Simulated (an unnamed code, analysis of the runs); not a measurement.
# Scatterers in a linear B chain, part 2 of 2

Which defect blocks the current most, and in which spin?

unnamed code; DFT PBE, plane waves, PAW; relaxation of a chain's period (the session's first sound run).

So far, transmission at the energy nearest the Fermi level, one spin: step 7 (transmission between the leads, 16 atoms, defect one B …) 1.50.

**9. Relaxing the junction, 17 atoms, spin none, defect C set into the chain**

This step: DFT PBE, plane waves, PAW; relaxation of a junction in a chain, ends held (unnamed code).

System of this step: linear B chain, C set into the chain. The cell holds 17 atoms: 16 B and 1 C. Cell: a = 7.500 Å, b = 7.500 Å, c = 26.262 Å, α = 90.0°, β = 90.0°, γ = 90.0°. Regions: held atoms, 8 atoms (8 B); free atoms, 9 atoms (8 B and 1 C). Vacuum lies along a and b. The structure's axis is c.

9 atoms at the defect are free to relax, while 8 stay where the perfect chain has them, so that the ends still repeat as a lead.

input.yaml

```yaml
crystal:
  lattice:
    - [7.5, 0.0, 0.0]
    - [0.0, 7.5, 0.0]
    - [0.0, 0.0, 26.2623607315]
  atoms:
    - { symbol: B, position: [0.5, 0.5, 0.0] }
    - { symbol: B, position: [0.5, 0.5, 0.058983561] }
    - { symbol: B, position: [0.5, 0.5, 0.117967121] }
    - { symbol: B, position: [0.5, 0.5, 0.176950682] }
    - { symbol: B, position: [0.5, 0.5, 0.235934242] }
    - { symbol: B, position: [0.5, 0.5, 0.294917803] }
    - { symbol: B, position: [0.5, 0.5, 0.353901364] }
    - { symbol: B, position: [0.5, 0.5, 0.412884924] }
    - { symbol: B, position: [0.5, 0.5, 0.471868485] }
    - { symbol: B, position: [0.5, 0.5, 0.587115076] }
    - { symbol: B, position: [0.5, 0.5, 0.646098636] }
    - { symbol: B, position: [0.5, 0.5, 0.705082197] }
    - { symbol: B, position: [0.5, 0.5, 0.764065758] }
    - { symbol: B, position: [0.5, 0.5, 0.823049318] }
    - { symbol: B, position: [0.5, 0.5, 0.882032879] }
    - { symbol: B, position: [0.5, 0.5, 0.941016439] }
    - { symbol: C, position: [0.5, 0.5, 0.529745993] }
kpoints:
  mp_grid: { grid: [1, 1, 3] }
scf:
  occupations: { method: fermi_dirac, width: 0.05 }
hamiltonian:
  xc: pbe
relax:
  constraints: [{ sites: [0, 1, 2, 3, 12, 13, 14, 15] }]
  f_tol: 0.03
  max_steps: 40
```

Launch:

```
dft run input.yaml --threads 4 --pin off --max-ram 8192MiB --backend cpu --events-out ev --progress --plain --runs-dir out
```

The job ended after 11 s (4 threads of Intel Xeon Platinum 8488C (Sapphire Rapids), shared host; peak memory 1.2 GiB).

The steps of the relaxation:

```tsv
step	energy less that of the first step (eV)	largest force component (eV/Å)
1	0.0000	4.7249
2	-0.4844	1.8010
3	-0.5381	0.3035
4	-0.5403	0.0076
5	-0.5403	0.0072
```

Forces are held to the 8 operations that the run works with; a distortion that breaks them can't arise in this run.

The atoms that moved most (Å):

```tsv
atom	dx	dy	dz	length
B9	0.000	0.000	0.140	0.140
B8	0.000	0.000	0.092	0.092
B10	0.000	0.000	-0.086	0.086
B7	0.000	0.000	0.070	0.070
B6	0.000	0.000	0.056	0.056
B11	0.000	0.000	-0.038	0.038
B5	0.000	0.000	0.029	0.029
C17	0.000	0.000	0.020	0.020
```

This step gave:

| Item | Value |
| --- | --- |
| energy at zero smearing | -2718.3519 eV |

The largest force component on a free atom ends at 0.007 eV/Å, under the limit of 0.03. C ends nearest to B at 1.40 Å and B at 1.40 Å.

**10. Transmission, 17 atoms, defect C set into the chain**

This step: DFT PBE, plane waves, PAW; transmission of a junction in a chain (unnamed code).

The transmission is computed for this geometry in the same way.

input.yaml

```yaml
crystal:
  lattice:
    - [7.5, 0.0, 0.0]
    - [0.0, 7.5, 0.0]
    - [0.0, 0.0, 26.2623607315]
  atoms:
    - { symbol: B, position: [0.5, 0.5, 0.0] }
    - { symbol: B, position: [0.5, 0.5, 0.058983561] }
    - { symbol: B, position: [0.5, 0.5, 0.117967121] }
    - { symbol: B, position: [0.5, 0.5, 0.176950682] }
    - { symbol: B, position: [0.5, 0.5, 0.2370536253] }
    - { symbol: B, position: [0.5, 0.5, 0.2970602011] }
    - { symbol: B, position: [0.5, 0.5, 0.35657257] }
    - { symbol: B, position: [0.5, 0.5, 0.4163820038] }
    - { symbol: B, position: [0.5, 0.5, 0.4771842141] }
    - { symbol: B, position: [0.5, 0.5, 0.5838545927] }
    - { symbol: B, position: [0.5, 0.5, 0.6446432359] }
    - { symbol: B, position: [0.5, 0.5, 0.7044975473] }
    - { symbol: B, position: [0.5, 0.5, 0.764065758] }
    - { symbol: B, position: [0.5, 0.5, 0.823049318] }
    - { symbol: B, position: [0.5, 0.5, 0.882032879] }
    - { symbol: B, position: [0.5, 0.5, 0.941016439] }
    - { symbol: C, position: [0.5, 0.5, 0.530519654] }
kpoints:
  mp_grid: { grid: [1, 1, 5] }
scf:
  occupations: { method: fermi_dirac, width: 0.05 }
hamiltonian:
  xc: pbe
output:
  transmission:
    e_range: [-2, 2]
    de: 0.035
    kmesh: [1, 1]
    reduced_basis: true
    leads: [[15, 0]]
  dos: { projected: true, e_range: [-4, 3] }
  write_potential: true
  write_density: true
  volumetric_format: npy
```

It took 14 s on 4 threads; peak memory 1.4 GiB.

This step gave:

| Quantity | Value |
| --- | --- |
| energy at zero smearing | -2718.3578 eV |
| transmission at the energy nearest the Fermi level, one spin | 1.556 |
| step of the lead's Hamiltonian | 23.3 meV |
| conductance of the junction | 1.554 G₀ |

Transmission, one spin against energy, zero at the Fermi level:

```tsv
energy (eV)	transmission, one spin
-2.000	0
-1.790	0
-1.615	0
-1.405	0
-1.195	0
-0.985	0
-0.810	0.340
-0.600	0.893
-0.390	1.32
-0.215	1.50
-0.005	1.56
0.205	1.53
0.415	1.49
0.590	1.47
0.800	1.47
1.010	1.49
1.185	1.50
1.395	1.52
1.605	1.55
1.815	1.57
```

Open channels of the lead, one spin against energy, zero at the Fermi level:

```tsv
energy (eV)	open channels of the lead, one spin
-2.00	0
-1.90	0
-1.79	0
-1.69	0
-1.58	0
-1.48	0
-1.37	0
-1.23	0
-1.12	0
-1.02	0
-0.92	2
-0.81	2
-0.70	2
-0.60	2
-0.49	2
-0.39	2
-0.28	2
-0.18	2
-0.07	2
-0.01	2
0.07	2
0.17	2
0.28	2
0.38	2
0.48	2
0.59	2
0.69	2
0.80	2
0.91	2
1.01	2
1.11	2
1.22	2
1.36	2
1.47	2
1.57	2
1.68	2
1.78	2
1.89	2
1.99	2
```

Projected DOS an atom over height of the atomic layer and energy from the Fermi level.  broadened by a Gaussian of 0.15 eV, since few k-points sample the long cell.

Values in states/eV, 12 rows by 16 columns, each cell a mean:
```
0.28 0.31 0.49 0.24 0.46 0.36 0.33 0.40 0.22 0.23 0.41 0.28 0.38 0.43 0.20 0.53
0.38 0.37 0.34 0.35 0.43 0.31 0.37 0.39 0.21 0.22 0.42 0.35 0.31 0.43 0.32 0.34
0.54 0.50 0.35 0.56 0.50 0.35 0.57 0.48 0.25 0.25 0.55 0.56 0.33 0.52 0.53 0.33
0.53 0.54 0.68 0.57 0.44 0.67 0.86 0.55 0.26 0.26 0.63 0.88 0.60 0.40 0.58 0.69
0.88 0.90 0.90 1.00 1.17 1.22 0.98 0.49 0.21 0.21 0.54 0.99 1.19 1.13 0.93 0.83
0.79 0.78 0.75 0.69 0.55 0.38 0.23 0.11 0.06 0.06 0.12 0.27 0.45 0.65 0.77 0.80
0.01 0.01 0.01 0.01 0.01 0.04 0.19 0.77 1.96 1.80 0.66 0.16 0.04 0.01 0.01 0.01
0.00 0.00 0.00 0.00 0.00 0.02 0.08 0.32 0.81 0.74 0.27 0.07 0.02 0.00 0.00 0.00
0.31 0.30 0.28 0.25 0.21 0.15 0.08 0.03 0.01 0.01 0.04 0.09 0.16 0.21 0.26 0.29
0.35 0.35 0.40 0.50 0.58 0.56 0.39 0.18 0.06 0.07 0.20 0.42 0.58 0.57 0.48 0.39
0.37 0.36 0.24 0.15 0.21 0.36 0.40 0.25 0.10 0.11 0.28 0.42 0.36 0.19 0.15 0.26
0.11 0.14 0.33 0.29 0.12 0.17 0.32 0.27 0.13 0.13 0.28 0.30 0.14 0.12 0.31 0.32
```
Columns: height of the atomic layer (Å) from 0 to 24.7 (not evenly spaced); rows upwards: energy from the Fermi level (eV) from -3.98 to 1.47.

The conductance is 1.55 G₀, with 2 channels a spin open in the lead. The lead's Hamiltonian steps by 23.3 meV, which the program lets pass, though it counts in the error estimate.

**11. Conductance and thermopower from T(E), 17 atoms**

This step: Landauer integrals over the computed T(E), interpolated linearly between its energies (analysis of the runs above).

This step gave:

```yaml
conductance_at_300_k_interpolated_from_t_e: 1.554 G₀
thermopower_at_300_k: -0.1647 μV/K
lorenz_number_over_l0: 0.9954
```

T(E) held rigid; rough near sharp steps of T(E). Table of conductance at 300 K by shift of the leads' level:

```tsv
shift of the leads' level (eV)	conductance at 300 K (G₀)
-1.00	0.00709
-0.90	0.121
-0.80	0.366
-0.75	0.495
-0.65	0.759
-0.55	1.01
-0.45	1.22
-0.35	1.37
-0.25	1.47
-0.20	1.50
-0.10	1.54
0.00	1.55
0.10	1.55
0.20	1.53
0.30	1.52
0.35	1.51
0.45	1.49
0.55	1.48
0.65	1.47
0.75	1.47
0.85	1.47
0.90	1.48
1.00	1.49
1.10	1.50
1.20	1.51
1.30	1.52
1.40	1.53
1.45	1.53
1.55	1.54
1.65	1.55
```

T(E) held rigid; rough near sharp steps of T(E). The thermopower at 300 K by shift of the leads' level:

```tsv
shift of the leads' level (eV)	thermopower at 300 K (μV/K)
-1.00	-359
-0.95	-219
-0.85	-74.9
-0.80	-50.8
-0.70	-30.9
-0.65	-25.3
-0.55	-16.8
-0.50	-13.5
-0.45	-10.8
-0.35	-6.62
-0.30	-5.09
-0.20	-2.78
-0.15	-1.93
-0.05	-0.637
0.00	-0.165
0.05	0.211
0.15	0.708
0.20	0.844
0.30	0.930
0.35	0.895
0.45	0.713
0.50	0.585
0.60	0.299
0.65	0.155
0.70	0.0207
0.80	-0.207
0.85	-0.295
0.95	-0.417
1.00	-0.452
1.10	-0.483
1.15	-0.484
1.20	-0.479
1.30	-0.464
1.35	-0.459
1.45	-0.460
1.50	-0.469
1.60	-0.506
1.65	-0.533
```

The two levels move by half the bias each and T(E) is held rigid. Current from the zero-bias T(E) against bias:

```tsv
bias (V)	current from the zero-bias T(E) (μA)
0.000	0
0.100	12.0
0.200	24.0
0.300	36.0
0.400	47.8
0.500	59.5
0.600	70.9
0.700	82.2
0.800	93.2
0.900	104
1.000	114
1.100	124
1.200	133
1.300	142
1.400	151
1.500	159
1.600	166
1.700	173
1.800	179
1.900	185
2.000	191
```

The thermopower is -0.165 μV/K. The Lorenz ratio is 1.00, where the Wiedemann-Franz law gives 1. Moving the level by up to 0.1 eV either way gives -1.2 to 0.50 μV/K.

**12. Outcome**

| Item | Value |
| --- | --- |
| conductance of the perfect wire | 2.00 G₀ |
| conductance, one B replaced by N | 1.50 G₀ |
| thermopower, one B replaced by N | 1.01 μV/K |
| conductance, C set into the chain | 1.55 G₀ |
| thermopower, C set into the chain | -0.165 μV/K |

In words: The lowest conductance comes with one B replaced by N (1.50 G₀) and the highest with C set into the chain (1.55 G₀). With one B replaced by N, 75 % of the conductance of that run's own lead (2.00 G₀) is left. With C set into the chain, 78 % of the conductance of that run's own lead (2.00 G₀) is left. The transmission with one B replaced by W was not obtained (refused). Transport is coherent and elastic here: the atoms are frozen, so scattering by vibrations plays no part. The free region is short: held atoms still bear up to 1.0 eV/Å after a relaxation, and in that cell it isn't centred on the defect. Spin-orbit coupling is left out, which matters for the bands of heavy atoms. No search over magnetic orders was made; another may lie lower. The lead's cell of one atom keeps the chain straight and evenly spaced; a zigzag or dimerised form may lie lower.

[Logs are printed without paths, hosts, clocks, repeated set-up lines and the standing remarks that a program may print on its own settings, such as how far it seeks lower states.]

[Hosts, paths, dates, database ids (printed as entryN), source tags and the programs' standing remarks are cut or masked in the printed files.]
